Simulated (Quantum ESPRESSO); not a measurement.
# Simulated XPS, UPS and emission spectra of CsSnI3, part 11 of 17

Wanted: projected DOS of CsSnI3, weighted into photoemission and X-ray emission spectra, at several levels of theory.

Quantum ESPRESSO 7.5; DFT, PBE, plane waves, ultrasoft GBRV pseudopotentials, scalar-relativistic (the session's first sound run).

So far. Step 6 (With spin–orbit coupling: self-consistent run): The run ends at a pressure of 0.80 GPa. Step 10 (With LDA: self-consistent run): The run ends at a pressure of -1.31 GPa.

The database entry behind the starting cell lists a temperature of 500 K, so it need not match the best structure at ambient conditions.

### 13. With LDA: bands

Level of this step: DFT, LDA, plane waves, ultrasoft GBRV pseudopotentials, scalar-relativistic (Quantum ESPRESSO).

The bands are solved at chosen points on the fixed potential.

Contents of bands.in:

```
&control
  calculation = 'bands'
  prefix = 'pes'
  outdir = './tmp'
  pseudo_dir = './pp'
  verbosity = 'high'
/
&system
  ibrav = 0
  nat = 5
  ntyp = 3
  ecutwfc = 40.0
  ecutrho = 200.0
  occupations = 'smearing'
  nbnd = 36
  smearing = 'fd'
  degauss = 0.00147
/
&electrons
  conv_thr = 3e-08
  mixing_beta = 0.5
  electron_maxstep = 120
  diago_full_acc = .true.
/
ATOMIC_SPECIES
Cs 132.9055 cs_lda_v1.uspp.F.UPF
I 126.9045 i_lda_v1.uspp.F.UPF
Sn 118.7100 sn_lda_v1.4.uspp.F.UPF
CELL_PARAMETERS angstrom
 6.205700000 0.000000000 0.000000000
 0.000000000 6.205700000 0.000000000
 0.000000000 0.000000000 6.205700000
ATOMIC_POSITIONS crystal
Cs 0.000000000 0.000000000 0.000000000
I 0.500000000 0.500000000 0.000000000
I 0.500000000 0.000000000 0.500000000
I 0.000000000 0.500000000 0.500000000
Sn 0.500000000 0.500000000 0.500000000
K_POINTS crystal
92
 0.00000000 0.00000000 0.00000000 1
 0.00000000 0.03333333 0.00000000 1
 0.00000000 0.06666667 0.00000000 1
 0.00000000 0.10000000 0.00000000 1
 0.00000000 0.13333333 0.00000000 1
 0.00000000 0.16666667 0.00000000 1
 ! [... 84 more points ...]
 0.50000000 0.50000000 0.03333333 1
 0.50000000 0.50000000 0.00000000 1
```

Command:

```bash
OMP_NUM_THREADS=1 mpirun -n 4 pw.x -nk 4 -in bands.in > bands.out
```

The log of the run:

```text
[banner, memory and clock lines left out]
Program PWSCF v.7.5 starts

          URL

     Atomic positions and unit cell read from directory:
     ./tmp/pes.save/

     Message from routine setup:
     using ibrav=0 with symmetry is DISCOURAGED, use correct ibrav instead

     G-vector sticks info

     bravais-lattice index     =            0
     lattice parameter (alat)  =      11.7271  a.u.
     unit-cell volume          =    1612.7570 (a.u.)^3
     number of atoms/cell      =            5
     number of atomic types    =            3
     number of electrons       =        44.00
     number of Kohn-Sham states=           36
     kinetic-energy cutoff     =      40.0000  Ry
     charge density cutoff     =     200.0000  Ry
     Exchange-correlation=  SLA  PZ   NOGX NOGC
                           (   1   1   0   0   0   0   0)

     celldm(1)=  11.727073  celldm(2)=   0.000000  celldm(3)=   0.000000
     celldm(4)=   0.000000  celldm(5)=   0.000000  celldm(6)=   0.000000

     crystal axes: (cart. coord. in units of alat)
               a(1) = (   1.000000   0.000000   0.000000 )
               a(2) = (   0.000000   1.000000   0.000000 )
               a(3) = (   0.000000   0.000000   1.000000 )

     reciprocal axes: (cart. coord. in units 2 pi/alat)
               b(1) = (  1.000000  0.000000  0.000000 )
               b(2) = (  0.000000  1.000000  0.000000 )
               b(3) = (  0.000000  0.000000  1.000000 )

     PseudoPot. # 1 for Cs read from file:
     ./pp/cs_lda_v1.uspp.F.UPF
     Pseudo is Ultrasoft + core correction, Zval =  9.0
     Generated by new atomic code, or converted to UPF format
     Using radial grid of  905 points,  6 beta functions with:
                l(1) =   0
                l(2) =   0
                l(3) =   1
                l(4) =   1
                l(5) =   2
                l(6) =   2
     Q(r) pseudized with  6 coefficients,  rinner =    1.500   1.500   1.500
                                                       1.500   1.500

     PseudoPot. # 2 for I  read from file:
     ./pp/i_lda_v1.uspp.F.UPF
     Pseudo is Ultrasoft + core correction, Zval =  7.0
     Generated by new atomic code, or converted to UPF format
     Using radial grid of  893 points,  6 beta functions with:
                l(1) =   0
                l(2) =   0
                l(3) =   1
                l(4) =   1
                l(5) =   2
                l(6) =   2
     Q(r) pseudized with  8 coefficients,  rinner =    1.500   1.500   1.500
                                                       1.500   1.500

     PseudoPot. # 3 for Sn read from file:
     ./pp/sn_lda_v1.4.uspp.F.UPF
     Pseudo is Ultrasoft + core correction, Zval = 14.0
     Generated by new atomic code, or converted to UPF format
     Using radial grid of  891 points,  6 beta functions with:
                l(1) =   0
                l(2) =   0
                l(3) =   1
                l(4) =   1
                l(5) =   2
                l(6) =   2
     Q(r) pseudized with  8 coefficients,  rinner =    1.350   1.350   1.350
                                                       1.350   1.350

     atomic species   valence    mass     pseudopotential
     Cs                9.00   132.90550     Cs( 1.00)
     I                 7.00   126.90450     I ( 1.00)
     Sn               14.00   118.71000     Sn( 1.00)

     48 Sym. Ops., with inversion, found

                                    s                        frac. trans.

      isym =  1     identity

 cryst.   s( 1) = (     1          0          0      )
                  (     0          1          0      )
                  (     0          0          1      )

 cart.    s( 1) = (  1.0000000  0.0000000  0.0000000 )
                  (  0.0000000  1.0000000  0.0000000 )
                  (  0.0000000  0.0000000  1.0000000 )

      isym =  2     180 deg rotation - cart. axis [0,0,1]

 cryst.   s( 2) = (    -1          0          0      )
                  (     0         -1          0      )
                  (     0          0          1      )

 cart.    s( 2) = ( -1.0000000  0.0000000  0.0000000 )
                  (  0.0000000 -1.0000000  0.0000000 )
                  (  0.0000000  0.0000000  1.0000000 )

      isym =  3     180 deg rotation - cart. axis [0,1,0]

 cryst.   s( 3) = (    -1          0          0      )
                  (     0          1          0      )
                  (     0          0         -1      )

 cart.    s( 3) = ( -1.0000000  0.0000000  0.0000000 )
                  (  0.0000000  1.0000000  0.0000000 )
                  (  0.0000000  0.0000000 -1.0000000 )

      isym =  4     180 deg rotation - cart. axis [1,0,0]

 cryst.   s( 4) = (     1          0          0      )
                  (     0         -1          0      )
                  (     0          0         -1      )

 cart.    s( 4) = (  1.0000000  0.0000000  0.0000000 )
                  (  0.0000000 -1.0000000  0.0000000 )
                  (  0.0000000  0.0000000 -1.0000000 )

      isym =  5     180 deg rotation - cart. axis [1,1,0]

 cryst.   s( 5) = (     0          1          0      )
[...]
cart.    s( 5) = (  0.0000000  1.0000000  0.0000000 )
[...]
isym =  6     180 deg rotation - cart. axis [1,-1,0]

 cryst.   s( 6) = (     0         -1          0      )
[...]
cart.    s( 6) = (  0.0000000 -1.0000000  0.0000000 )
[...]
isym =  7      90 deg rotation - cart. axis [0,0,-1]

 cryst.   s( 7) = (     0         -1          0      )
[...]
cart.    s( 7) = (  0.0000000  1.0000000  0.0000000 )
[...]
isym =  8      90 deg rotation - cart. axis [0,0,1]

 cryst.   s( 8) = (     0          1          0      )
[...]
cart.    s( 8) = (  0.0000000 -1.0000000  0.0000000 )
[...]
isym =  9     180 deg rotation - cart. axis [1,0,1]

 cryst.   s( 9) = (     0          0          1      )
[...]
cart.    s( 9) = (  0.0000000  0.0000000  1.0000000 )
[...]
isym = 10     180 deg rotation - cart. axis [-1,0,1]

 cryst.   s(10) = (     0          0         -1      )
[...]
cart.    s(10) = (  0.0000000  0.0000000 -1.0000000 )
[...]
isym = 11      90 deg rotation - cart. axis [0,1,0]

 cryst.   s(11) = (     0          0         -1      )
[...]
cart.    s(11) = (  0.0000000  0.0000000  1.0000000 )
[...]
isym = 12      90 deg rotation - cart. axis [0,-1,0]

 cryst.   s(12) = (     0          0          1      )
[...]
cryst. coord.
[...]
k(   85) = (   0.5000000   0.5000000   0.2333333), wk =   0.0217391
        k(   86) = (   0.5000000   0.5000000   0.2000000), wk =   0.0217391
        k(   87) = (   0.5000000   0.5000000   0.1666667), wk =   0.0217391
        k(   88) = (   0.5000000   0.5000000   0.1333333), wk =   0.0217391
        k(   89) = (   0.5000000   0.5000000   0.1000000), wk =   0.0217391
        k(   90) = (   0.5000000   0.5000000   0.0666667), wk =   0.0217391
        k(   91) = (   0.5000000   0.5000000   0.0333333), wk =   0.0217391
        k(   92) = (   0.5000000   0.5000000   0.0000000), wk =   0.0217391

     Dense  grid:    76957 G-vectors     FFT dimensions: (  54,  54,  54)

     Smooth grid:    55179 G-vectors     FFT dimensions: (  48,  48,  48)

     Dynamical RAM for                 wfc:       3.78 MB

     Dynamical RAM for     wfc (w. buffer):       3.78 MB

     Dynamical RAM for           str. fact:       3.52 MB

     Dynamical RAM for           local pot:       0.00 MB

     Dynamical RAM for          nlocal pot:       9.46 MB

     Dynamical RAM for                qrad:       3.41 MB

     Dynamical RAM for          rho,v,vnew:       7.13 MB

     Dynamical RAM for           G-vectors:       4.82 MB

     Dynamical RAM for          h,s,v(r/c):       0.24 MB

     Dynamical RAM for          <psi|beta>:       0.05 MB

     Dynamical RAM for                 psi:       7.57 MB

     Dynamical RAM for                hpsi:       7.57 MB

     Dynamical RAM for                spsi:       7.57 MB

     Dynamical RAM for      wfcinit/wfcrot:       7.60 MB

     Dynamical RAM for           addusdens:      56.36 MB

     Check: negative core charge=   -0.000003

     The potential is recalculated from file :
     ./tmp/pes.save/charge-density

     Starting wfcs are   34 randomized atomic wfcs +    2 random wfcs

     Band Structure Calculation
     Davidson diagonalization with overlap

     Computing kpt #:     1  of    23 on this pool
     c_bands:  1 eigenvalues not converged

     Computing kpt #:     2  of    23 on this pool
     c_bands:  1 eigenvalues not converged

     Computing kpt #:     3  of    23 on this pool

     Computing kpt #:     4  of    23 on this pool

     Computing kpt #:     5  of    23 on this pool

     Computing kpt #:     6  of    23 on this pool

     Computing kpt #:     7  of    23 on this pool

     Computing kpt #:     8  of    23 on this pool

     Computing kpt #:     9  of    23 on this pool

     Computing kpt #:    10  of    23 on this pool

     Computing kpt #:    11  of    23 on this pool

     Computing kpt #:    12  of    23 on this pool

     Computing kpt #:    13  of    23 on this pool

     Computing kpt #:    14  of    23 on this pool

     Computing kpt #:    15  of    23 on this pool

     Computing kpt #:    16  of    23 on this pool

     Computing kpt #:    17  of    23 on this pool

     Computing kpt #:    18  of    23 on this pool

     Computing kpt #:    19  of    23 on this pool

     Computing kpt #:    20  of    23 on this pool

     Computing kpt #:    21  of    23 on this pool

     Computing kpt #:    22  of    23 on this pool

     Computing kpt #:    23  of    23 on this pool

     ethr =  6.82E-11,  avg # of iterations = 68.5

     End of band structure calculation

          k = 0.0000 0.0000 0.0000 (  6931 PWs)   bands (ev):

   -18.3335 -18.0544 -18.0544 -18.0299 -18.0299 -18.0299  -9.3978  -8.6766
    -8.6766  -5.0564  -5.0564  -5.0564  -2.4585  -0.7841  -0.7841  -0.7841
     1.6423   1.6423   1.6423   1.8014   1.8014   1.8014   5.8242   6.8589
     6.8589   7.2675   7.2675   7.2675   8.5273   8.5273   8.5273   9.6895
     9.6895   9.6895  11.9760  11.9760

          k = 0.0000 0.0333 0.0000 (  6919 PWs)   bands (ev):

   -18.3335 -18.0544 -18.0544 -18.0299 -18.0299 -18.0299  -9.3964  -8.6785
    -8.6766  -5.0563  -5.0563  -5.0561  -2.4758  -0.7830  -0.7830  -0.7570
     1.6402   1.6402   1.6402   1.7991   1.7992   1.7992   5.8365   6.8655
     6.8689   7.2712   7.2776   7.2776   8.4792   8.5239   8.5239   9.6727
     9.7009   9.7009  11.9167  11.9785

          k = 0.0000 0.0667 0.0000 (  6903 PWs)   bands (ev):

   -18.3335 -18.0544 -18.0543 -18.0299 -18.0299 -18.0299  -9.3920  -8.6838
    -8.6765  -5.0560  -5.0560  -5.0555  -2.5244  -0.7796  -0.7796  -0.6793
     1.6341   1.6341   1.6341   1.7925   1.7929   1.7929   5.8731   6.8851
     6.8987   7.2824   7.3076   7.3076   8.3413   8.5143   8.5143   9.6242
     9.7345   9.7345  11.7884  11.9261

          k = 0.0000 0.1000 0.0000 (  6903 PWs)   bands (ev):

   -18.3335 -18.0544 -18.0543 -18.0299 -18.0299 -18.0299  -9.3847  -8.6927
    -8.6763  -5.0556  -5.0556  -5.0544  -2.5957  -0.7741  -0.7741  -0.5604
     1.6238   1.6238   1.6242   1.7829   1.7831   1.7831   5.9330   6.9173
     6.9475   7.3011   7.3569   7.3569   8.1301   8.5000   8.5000   9.5486
     9.7879   9.7879  11.6078  11.8373

          k = 0.0000 0.1333 0.0000 (  6883 PWs)   bands (ev):

[...]
9.8575   9.8575  11.3917  11.7218

          k = 0.0000 0.1667 0.0000 (  6871 PWs)   bands (ev):

[...]
9.9388   9.9388  11.1540  11.5876

          k = 0.0000 0.2000 0.0000 (  6880 PWs)   bands (ev):

[...]
10.0251  10.0251  10.9045  11.4443

          k = 0.0000 0.2333 0.0000 (  6900 PWs)   bands (ev):

[...]
10.1059  10.1059  10.6506  11.3049

          k = 0.0000 0.2667 0.0000 (  6888 PWs)   bands (ev):

[...]
10.1638  10.1638  10.3980  11.1889

          k = 0.0000 0.3000 0.0000 (  6892 PWs)   bands (ev):

[...]
10.1521  10.1733  10.1733  11.1231

          k = 0.0000 0.3333 0.0000 (  6908 PWs)   bands (ev):

[...]
9.9180  10.1146  10.1146  11.0242

          k = 0.0000 0.3667 0.0000 (  6912 PWs)   bands (ev):

[...]
9.7024   9.9946   9.9946  10.8584

          k = 0.0000 0.4000 0.0000 (  6900 PWs)   bands (ev):

[...]
9.5135   9.8363   9.8363  10.7156

          k = 0.0000 0.4333 0.0000 (  6908 PWs)   bands (ev):

[...]
9.3627   9.6591   9.6591  10.6047

          k = 0.0000 0.4667 0.0000 (  6884 PWs)   bands (ev):

[...]
9.2636   9.4791   9.4791  10.5341

          k = 0.0000 0.5000 0.0000 (  6920 PWs)   bands (ev):

[...]
9.2287   9.3567   9.3567  10.5098

[...]
9.4262   9.9670  10.3111  10.3429

          k = 0.3333 0.3333 0.0000 (  6883 PWs)   bands (ev):

[...]
9.4544  10.1599  10.3258  10.3284

          k = 0.3000 0.3000 0.0000 (  6865 PWs)   bands (ev):

[...]
9.4471  10.2078  10.3676  10.4364

          k = 0.2667 0.2667 0.0000 (  6887 PWs)   bands (ev):

[...]
9.4312  10.1008  10.5458  10.5814

          k = 0.2333 0.2333 0.0000 (  6885 PWs)   bands (ev):

[...]
9.7446  10.0056  10.4815  10.7962

          k = 0.2000 0.2000 0.0000 (  6903 PWs)   bands (ev):

[...]
9.9224  10.0543  10.4272  11.0109

          k = 0.1667 0.1667 0.0000 (  6893 PWs)   bands (ev):

[...]
-8.6986  -5.0553  -5.0527  -5.0469  -3.0343  -0.7290  -0.4222  -0.0605
     1.3745   1.5535   1.6606   1.6966   1.7211   1.8445   6.3568   7.1693
     7.2138   7.4208   7.4803   7.5449   7.6323   7.9962   8.3792   9.4656
     9.8517  10.0997  10.6304  11.2240

          k = 0.1333 0.1333 0.0000 (  6899 PWs)   bands (ev):

   -18.3334 -18.0543 -18.0540 -18.0299 -18.0299 -18.0299  -9.3517  -8.7168
    -8.6905  -5.0556  -5.0539  -5.0493  -2.8731  -0.7484  -0.5494  -0.2687
     1.4664   1.5828   1.6597   1.7234   1.7330   1.8237   6.1822   7.0840
     7.0909   7.4521   7.5058   7.5460   7.7564   7.9962   8.4251   9.5123
     9.7935   9.9885  10.9922  11.4311

          k = 0.1000 0.1000 0.0000 (  6917 PWs)   bands (ev):

   -18.3334 -18.0543 -18.0542 -18.0299 -18.0299 -18.0299  -9.3716  -8.6999
[... further rows ...]
```

Run time: 1.7 min. Hardware: 4 MPI ranks of Arm Neoverse V2, shared host.

Numbers from this step:

```yaml
gap_on_the_path: 0.2776 eV
least_direct_gap_on_the_path: 0.2776 eV
valence_top_on_path: 0 eV
```

Electronic bands along the path, in eV, zero at the valence-band maximum; v1 is the highest filled band, c1 the lowest empty one:

```
          point     v4     v3     v2     v1    c1    c2    c3    c4
              Γ  -2.23  -2.07  -2.07  -2.07  1.95  2.98  2.98  3.39
0.47 of the way  -2.31  -2.14  -2.14  -2.10  2.49  3.02  3.30  3.43
              X  -2.41  -2.20  -2.20  -1.52  1.06  3.56  3.74  4.14
0.47 of the way  -2.36  -2.25  -1.96  -1.38  0.94  2.77  3.81  4.01
              M  -2.56  -2.43  -1.64  -0.75  0.74  0.74  3.96  4.07
0.47 of the way  -2.32  -2.24  -1.98  -1.92  2.45  2.62  3.12  3.70
              Γ  -2.23  -2.07  -2.07  -2.07  1.95  2.98  2.98  3.39
0.53 of the way  -2.08  -1.94  -1.94  -1.92  2.27  2.27  2.53  3.27
              R  -1.62  -1.62  -1.62   0.00  0.28  0.28  0.28  2.82
0.53 of the way  -2.12  -2.00  -1.88  -1.31  0.79  2.53  2.69  3.51
              X  -2.41  -2.20  -2.20  -1.52  1.06  3.56  3.74  4.14
      jump to R  -1.62  -1.62  -1.62   0.00  0.28  0.28  0.28  2.82
0.47 of the way  -1.94  -1.94  -1.63  -0.64  0.51  0.51  2.18  3.24
              M  -2.56  -2.43  -1.64  -0.75  0.74  0.74  3.96  4.07
```

Side by side:

```
                         quantity  this run  base run  difference
             gap on the path (eV)    0.2776    0.3014     -0.0238
least direct gap on the path (eV)    0.2776    0.3014     -0.0238
```

The path shows a direct gap of 0.28 eV (valence top at R, conduction bottom at R).

(Part 11 of 17 ends here.)

[Logs are printed without paths, hosts, clocks, repeated set-up lines and the standing remarks that a program may print on its own settings, such as how far it seeks lower states.]

[Hosts, paths, dates, database ids (printed as entryN), source tags and the programs' standing remarks are cut or masked in the printed files.]

[Maps of the electrostatic potential energy from the unnamed code leave out the sawtooth potential of an applied field or a dipole correction, so their vacuum need not be flat; work functions include it.]

[Peak lists hold at most the 14 tallest peaks of each spectrum; further lines can be left out.]
